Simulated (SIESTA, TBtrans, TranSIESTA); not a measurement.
# 3 layers of NaF(001) between Mo(100) leads (relaxed at zero bias, lead layers held): electron transport, part 2 of 4

Which level of theory is enough for the transmission of 3 layers of NaF(001) between Mo(100) leads (relaxed at zero bias, lead layers held)? The current runs along the third cell vector; the first and last atoms are layers of the leads.

SIESTA 5.4.2, TranSIESTA 5.4.2 and TBtrans 5.4.2; PBE, numerical atomic orbitals (DZP), PseudoDojo norm-conserving files converted to PSML; other levels are named step by step (the session's first sound run).

So far. Step 2 (Relaxation with the leads held): The path lists 7 of the run's 8 geometries; the energy of the last one is missing from the table. From the first geometry to the last the energy changes by -0.202 eV. Step 3 (One principal layer of the lead): SIESTA lists orbital radii in bohr. The longest on the lead's atoms, 7.78 bohr, is 4.12 Å, so two such orbitals overlap up to 8.23 Å; the nearest atoms of layers two apart are 8.21 Å apart.

## Step 4: The junction at zero bias

This step: PBE, numerical atomic orbitals (DZP), PseudoDojo norm-conserving files converted to PSML; open system by non-equilibrium Green functions (TranSIESTA 5.4.2).

System of this step: 3 layers of NaF(001) between Mo(100) leads as built, then relaxed. The cell holds 19 atoms: 13 Mo, 3 F and 3 Na. Its edges and angles: a = 3.160 Å, b = 3.160 Å, c = 28.660 Å, α = 90.0°, β = 90.0°, γ = 90.0°. Regions: left electrode layer, 4 atoms (4 Mo); scattering region, 11 atoms (5 Mo, 3 F and 3 Na); right electrode layer, 4 atoms (4 Mo). The structure's axis is c.

The scattering region is made self-consistent with the leads attached; the density comes from a contour in the complex plane, and the charge is free to flow in or out.

Input file DEV.fdf:

```
SystemLabel DEV
NumberOfAtoms 19
NumberOfSpecies 3
%block ChemicalSpeciesLabel
  1 42 Mo
  2 9 F
  3 11 Na
%endblock ChemicalSpeciesLabel
LatticeConstant 1.0 Ang
%block LatticeVectors
  3.160000 0.000000 0.000000
  0.000000 3.160000 0.000000
  0.000000 0.000000 28.660000
%endblock LatticeVectors
AtomicCoordinatesFormat Ang
%block AtomicCoordinatesAndAtomicSpecies
  0.000000 0.000000 0.790000 1
  1.580000 1.580000 2.370000 1
  0.000000 0.000000 3.950000 1
  1.580000 1.580000 5.530000 1
  -0.000000 0.000000 7.175499 1
  1.580000 1.580000 8.604438 1
  1.580000 1.580000 11.062631 2
  0.000000 -0.000000 10.988524 3
  0.000000 0.000000 13.537515 2
  1.580000 1.580000 13.529637 3
  1.580000 1.580000 16.018139 2
  0.000000 0.000000 16.039411 3
  1.580000 1.580000 18.474200 1
  -0.000000 -0.000000 19.901539 1
  1.580000 1.580000 21.551291 1
  0.000000 0.000000 23.130000 1
  1.580000 1.580000 24.710000 1
  0.000000 0.000000 26.290000 1
  1.580000 1.580000 27.870000 1
%endblock AtomicCoordinatesAndAtomicSpecies
XC.Functional GGA
XC.Authors PBE
PAO.BasisSize DZP
PAO.EnergyShift 0.01 Ry
PAO.SplitNorm 0.15
Mesh.Cutoff 300 Ry
ElectronicTemperature 300 K
Spin non-polarized
MaxSCFIterations 200
SCF.MustConverge true
SCF.DM.Tolerance 0.002
SCF.H.Tolerance 0.03 eV
TS.SCF.DM.Tolerance 0.0001
TS.SCF.H.Tolerance 2.205e-04 Ry
SCF.Mixer.Method Pulay
SCF.Mixer.Weight 0.05
SCF.Mixer.History 10
WriteMullikenPop 1
%block kgrid.MonkhorstPack
  8 0 0 0.0
  0 8 0 0.0
  0 0 2 0.0
%endblock kgrid.MonkhorstPack
%block TS.Elecs
  Left
  Right
%endblock TS.Elecs
%block TS.Elec.Left
  HS ELEC.TSHS
  DM-init bulk
  chemical-potential Left
  semi-inf-direction -A3
  electrode-position 1
  bulk true
  Eta 0.0001 eV
  Out-of-core true
  tbt.Out-of-core false
%endblock TS.Elec.Left
%block TS.Elec.Right
  HS ELEC.TSHS
  DM-init bulk
  chemical-potential Right
  semi-inf-direction +A3
  electrode-position end -1
  bulk true
  Eta 0.0001 eV
  Out-of-core true
  tbt.Out-of-core false
%endblock TS.Elec.Right
%block TS.ChemPots
  Left
  Right
%endblock TS.ChemPots
%block TS.ChemPot.Left
  mu V/2
  contour.eq
    begin
      C-Left
      T-Left
    end
%endblock TS.ChemPot.Left
%block TS.Contour.C-Left
  part circle
  from -80.0 eV + V/2 to -10 kT + V/2
  points 40
  method g-legendre
%endblock TS.Contour.C-Left
%block TS.Contour.T-Left
  part tail
  from prev to inf
  points 10
  method g-fermi
%endblock TS.Contour.T-Left
%block TS.ChemPot.Right
  mu -V/2
  contour.eq
    begin
      C-Right
      T-Right
    end
%endblock TS.ChemPot.Right
%block TS.Contour.C-Right
  part circle
  from -80.0 eV - V/2 to -10 kT - V/2
  points 40
  method g-legendre
%endblock TS.Contour.C-Right
%block TS.Contour.T-Right
  part tail
  from prev to inf
  points 10
  method g-fermi
%endblock TS.Contour.T-Right
TS.Elecs.Neglect.Principal true
TS.Contours.Eq.Pole 2.5 eV
%block TS.Contours.nEq
  neq
%endblock TS.Contours.nEq
%block TS.Contour.nEq.neq
  part line
  from -|V|/2 - 5 kT to |V|/2 + 5 kT
  delta 0.02 eV
  method mid-rule
%endblock TS.Contour.nEq.neq
Diag.ParallelOverK true
SaveElectrostaticPotential true
DM.UseSaveDM true
SolutionMethod transiesta
TS.Voltage 0 eV
TS.SCF.dQ.Converge false
TS.Contours.nEq.Eta 0.005 eV
```

On the command line:

```sh
OMP_NUM_THREADS=1 mpirun -n 4 siesta DEV.fdf > dzp.scf0.out
```

Output:

```text
[set-up: chosen lines alone; mixer, timer, moment and ruler lines and repeats of a warning are left out throughout]
                           *  WELCOME TO SIESTA  *
reinit: Reading from file DEV.fdf
reinit: System Label: DEV
Semicore shell(s) with  8 electrons included in the valence for Mo
Semicore shell(s) with  8 electrons included in the valence for Na
# WARNING: This information might be incomplete!
siesta: System type = bulk
initatomlists: Number of atoms, orbitals, and projectors:     19   313   297
redata: Spin configuration                          = none
redata: Mesh Cutoff                                 =   300.0000 Ry
redata: Max. number of SCF Iter                     =      200
Total number of electrons:   230.000000
siesta: k-grid: Number of k-points = 77
Electrode: Left has very few k-points in the semi-infinite direction, at least 20 is recommended.
ts: Voltage                                         =    0.0000 Volts
ts: Electronic temperature                          =  300.000000 K
ts: Solution method                                 =    BTD
ts:           >> Electrodes <<
ts: >> Left
ts:   Semi-infinite direction for electrode         = negative wrt. E3
ts:   Chemical shift                                =    0.000000 eV
ts:   Electronic temperature                        =  300.000000 K
ts:   Bulk H, S in electrode region                 =    T
ts: >> Right
ts:   Semi-infinite direction for electrode         = positive wrt. E3
ts:   Chemical shift                                =    0.000000 eV
ts:   Electronic temperature                        =  300.000000 K
ts:   Bulk H, S in electrode region                 =    T
ts:            >> Residual contour <<
ts:    Number of poles                              =   16
ts:          >> Equilibrium contour <<
 Left principal cell is extending out with 64 elements:
    Atom 4 connects with atom 1
    Orbital 65 connects with orbital 8
    Hamiltonian value: |H(65,7456)|@R=2 =  0.431E-06 eV
    Overlap          :  S(65,7456)|@R=2 = -0.528E-11
 Right principal cell is extending out with 64 elements:
    Atom 1 connects with atom 4
    Orbital 8 connects with orbital 65
    Hamiltonian value: |H(8,11237)|@R=-2 =  0.431E-06 eV
    Overlap          :  S(8,11237)|@R=-2 = -0.528E-11
Attempting to read DM, EDM from TSDE file... Failed...
Attempting to read DM from file... Failed...
transiesta: Initialization run using siesta
InitMesh: MESH = 36 x 36 x 300 = 388800
InitMesh: Mesh cutoff (required, used) =   300.000   302.825 Ry
[...]
iscf     Eharris(eV)        E_KS(eV)     FreeEng(eV)     dDmax    Ef(eV) dHmax(eV)
   scf:    1   -30429.417217   -30556.942999   -30556.961851  0.577322 -2.173394 67.290914
   scf:    2   -29238.520615   -30183.342576   -30183.362062  0.750413 -1.044635249.037816
   scf:    3   -30566.371805   -30580.972998   -30580.993428  0.573742 -2.202537 14.797380
   scf:    4   -30580.657618   -30582.417813   -30582.437490  0.095241 -2.323534 23.393581
   scf:    5   -30583.028650   -30584.670114   -30584.691363  0.073031 -2.331883 16.903070
   scf:    6   -30593.257482   -30590.189925   -30590.207248  0.097904 -2.494009  9.865749
   scf:    7   -30596.794886   -30594.919243   -30594.938239  0.268971 -3.173771 19.659996
   scf:    8   -30596.237448   -30595.625686   -30595.644324  0.017315 -3.231769 16.126867
   scf:    9   -30597.213944   -30597.023650   -30597.043837  0.074414 -3.510715  2.190855
   scf:   10   -30597.200377   -30597.185414   -30597.206949  0.039735 -3.571757  2.311346
   scf:   11   -30597.194230   -30597.205426   -30597.227800  0.010885 -3.597576  0.504036
   scf:   12   -30597.214103   -30597.214807   -30597.237300  0.006548 -3.601202  0.495137
[... 139 further cycles ...]
ts-scf:  133    18509.013693    18509.158166    18509.158166  0.002819 -3.632586 10.829253
ts-q:         D        E1        C1        E2        C2         dQ
ts-q:     0.050    54.361    -0.097    54.361    -0.085 -0.120E+03
ts-scf:  134    18509.100689    18509.186056    18509.186056  0.001716 -3.632586  8.706192
ts-q:     0.050    54.361    -0.097    54.361    -0.085 -0.120E+03
ts-scf:  135    18509.180726    18509.241123    18509.241123  0.001127 -3.632586  8.180589
ts-q:     0.050    54.361    -0.097    54.361    -0.085 -0.120E+03
ts-scf:  136    18509.249179    18509.200505    18509.200505  0.000842 -3.632586  4.956398
ts-q:     0.050    54.361    -0.097    54.361    -0.085 -0.120E+03
ts-scf:  137    18509.200644    18509.183631    18509.183631  0.000393 -3.632586  4.205477
ts-q:     0.050    54.361    -0.097    54.361    -0.085 -0.120E+03
ts-scf:  138    18509.197853    18509.180063    18509.180063  0.001505 -3.632586  1.139961
ts-q:     0.050    54.361    -0.097    54.361    -0.085 -0.120E+03
ts-scf:  139    18509.179369    18509.180586    18509.180586  0.000042 -3.632586  1.060772
ts-q:     0.050    54.361    -0.097    54.361    -0.085 -0.120E+03
ts-scf:  140    18509.164846    18509.147966    18509.147966  0.001089 -3.632586  0.366868
ts-q:     0.050    54.361    -0.097    54.361    -0.085 -0.120E+03
ts-scf:  141    18509.147306    18509.147068    18509.147068  0.000043 -3.632586  0.336117
ts-q:     0.050    54.361    -0.097    54.361    -0.085 -0.120E+03
ts-scf:  142    18509.142499    18509.152227    18509.152227  0.000192 -3.632586  0.009009
ts-q:     0.050    54.361    -0.097    54.361    -0.085 -0.120E+03
ts-scf:  143    18509.152223    18509.152238    18509.152238  0.000000 -3.632586  0.008562
ts-q:     0.050    54.361    -0.097    54.361    -0.085 -0.120E+03
ts-scf:  144    18509.152159    18509.152416    18509.152416  0.000002 -3.632586  0.000408
SCF Convergence by DM+H criterion
max |DM_out - DM_in|         :     0.0000016786
max |H_out - H_in|      (eV) :     0.0004083147
     Q(TS) - Q(dev)          :  -119.7711778216
SCF cycle converged after 144 iterations
[...]
siesta: E_KS(eV) =            25167.9378
[...]
Max 5405.451716    constrained
[...]
Max 5405.451716    constrained
[...]
transiesta: Charge distribution, target =    230.00000
Total charge                  [Q]  :    110.22882
Device                        [D]  :      0.05017
Left                          [E1] :    54.36089
Left                 / device [C1] :    -0.09683
Right                         [E2] :    54.36089
Right                / device [C2] :    -0.08540
Other                         [O]  :      1.63911
Excess charge                [dQ]  : -1.19771E+02
[...]
siesta: Final energy (eV):
siesta:  Band Struct. =  -57479.757937
siesta:       Kinetic =    4802.937752
siesta:       Hartree = -294853.681876
siesta:         Edftu =       0.000000
siesta:       Eso     =       0.000000
siesta:    Ext. field =       0.000000
siesta:         Exch. =   -2325.106444
siesta:         Corr. =    -180.341841
siesta:     Bulk bias =       0.000000
siesta:   Exch.-corr. =   -2505.448285
siesta:  Ion-electron =  331710.089060
siesta:       Ion-ion =  -13985.958822
siesta:       Ekinion =       0.000000
siesta: D3 dispersion =       0.000000
siesta:         Total =   25167.937829
ts:         E-dN  =       0.000000
ts:     Band Stru =      92.240103
ts:       Kinetic =       1.035236
ts:      Ion-elec =  329853.206164
ts:         Total =   18509.152416
siesta:         Fermi =      -3.632586
siesta: Atomic forces (eV/Ang):
siesta:      1    0.000000    0.000000   17.868065
siesta:      2    0.000000    0.000000   60.823632
siesta:      3   -0.000000   -0.000000   87.986851
siesta:      4    0.000000   -0.000000 -723.042474
siesta:      5   -0.000000    0.000000-5029.822292
siesta:      6    0.000000    0.000000-3645.689038
siesta:      7   -0.000000    0.000000-1044.658120
siesta:      8    0.000000   -0.000000-1441.238791
siesta:      9   -0.000000    0.000000 -384.710035
siesta:     10    0.000000   -0.000000 -491.677803
siesta:     11    0.000000    0.000000  295.269268
siesta:     12    0.000000   -0.000000  447.079580
siesta:     13    0.000000    0.000000 2109.984394
siesta:     14    0.000000   -0.000000 3770.388589
siesta:     15   -0.000000    0.000000 5405.451716
siesta:     16    0.000000   -0.000000  764.654261
siesta:     17   -0.000000   -0.000000 -108.494416
siesta:     18    0.000000    0.000000  -64.108804
siesta:     19   -0.000000    0.000000  -24.494190
siesta: ----------------------------------------
siesta:    Tot    0.000000    0.000000    1.570394
[...]
WARNING: BASIS_ENTHALPY and BASIS_HARRIS_ENTHALPY files are deprecated. They will be removed in future releases.
[...]
Mulliken Atomic Populations:
Atom #   charge [q] valence [e]  Species
     1     0.001028   13.998972  Mo
     2    -0.006565   14.006565  Mo
     3     0.025882   13.974118  Mo
     4     0.847629   13.152371  Mo
     5    14.019758   -0.019758  Mo
     6    14.002179   -0.002179  Mo
     7     7.000010   -0.000010  F
     8     8.999991    0.000009  Na
     9     6.999999    0.000001  F
    10     9.000046   -0.000046  Na
    11     7.000000    0.000000  F
    12     9.000004   -0.000004  Na
    13    14.000414   -0.000414  Mo
    14    14.001203   -0.001203  Mo
    15    14.017345   -0.017345  Mo
    16     0.843332   13.156668  Mo
    17     0.018847   13.981153  Mo
    18    -0.002036   14.002036  Mo
    19     0.002114   13.997886  Mo
--------------------
 Total   119.771178
[...]
Job completed
Job completed
```

Elapsed: 14 min, on 4 MPI ranks of Arm Neoverse V2, shared host; peak memory 1.2 GiB.

The run finished; it serves as a test, and its numbers are not taken as the result.

The cycle met its tolerances with 120 electrons missing, so this case is not a sound solution and its transmission is not used. The charge balance is the check that shows it.

## Step 5: The junction at zero bias, case periodic cell

This step: PBE, numerical atomic orbitals (DZP), PseudoDojo norm-conserving files converted to PSML; periodic run of the junction (SIESTA 5.4.2).

Changed here: periodic cell. A periodic run needs no contour and no self-energies in its cycle; at zero bias it agrees with the open one where the leads screen well.

Changes to DEV.fdf since step 4:

```diff
@@ -46,6 +46,4 @@
 SCF.MustConverge true
-SCF.DM.Tolerance 0.002
-SCF.H.Tolerance 0.03 eV
-TS.SCF.DM.Tolerance 0.0001
-TS.SCF.H.Tolerance 2.205e-04 Ry
+SCF.DM.Tolerance 0.0001
+SCF.H.Tolerance 0.001 eV
 SCF.Mixer.Method Pulay
@@ -143,5 +141,3 @@
 DM.UseSaveDM true
-SolutionMethod transiesta
-TS.Voltage 0 eV
-TS.SCF.dQ.Converge false
-TS.Contours.nEq.Eta 0.005 eV
+SolutionMethod diagon
+TS.HS.Save true
```

On the command line:

```sh
OMP_NUM_THREADS=1 mpirun -n 4 siesta DEV.fdf > periodic.scf0.out
```

Output:

```text
[...]
initatomlists: Number of atoms, orbitals, and projectors:     19   313   297
siesta: k-grid: Number of k-points = 77
Attempting to read DM from file... Failed...
InitMesh: MESH = 36 x 36 x 300 = 388800
[...]
iscf     Eharris(eV)        E_KS(eV)     FreeEng(eV)     dDmax    Ef(eV) dHmax(eV)
[...]
scf:   24   -30597.220418   -30597.220417   -30597.242749  0.000146 -3.622889  0.002299
   scf:   25   -30597.220417   -30597.220417   -30597.242749  0.000072 -3.622989  0.001429
   scf:   26   -30597.220418   -30597.220417   -30597.242750  0.000150 -3.623141  0.000950
   scf:   27   -30597.220419   -30597.220418   -30597.242750  0.000072 -3.623177  0.000975
[...]
SCF Convergence by DM+H criterion
max |DM_out - DM_in|         :     0.0000724774
max |H_out - H_in|      (eV) :     0.0009748420
SCF cycle converged after 27 iterations
siesta:         Total =  -30597.220418
siesta:         Fermi =      -3.623177
Job completed
```

Wall time 92 s (4 MPI ranks); peak memory 1.2 GiB.

Counted from each run's Fermi level, the end layer's on-site energies lie 0.040 eV from those of the bulk electrode, a small step on average.

(Continued in part 3 of 4.)

[Logs are printed without paths, hosts, clocks, repeated set-up lines and the standing remarks that a program may print on its own settings, such as how far it seeks lower states.]

[Hosts, paths, dates, database ids (printed as entryN), source tags and the programs' standing remarks are cut or masked in the printed files.]

[The hand estimate by Mott's formula is printed only where it lies within 25 % of the full integral.]
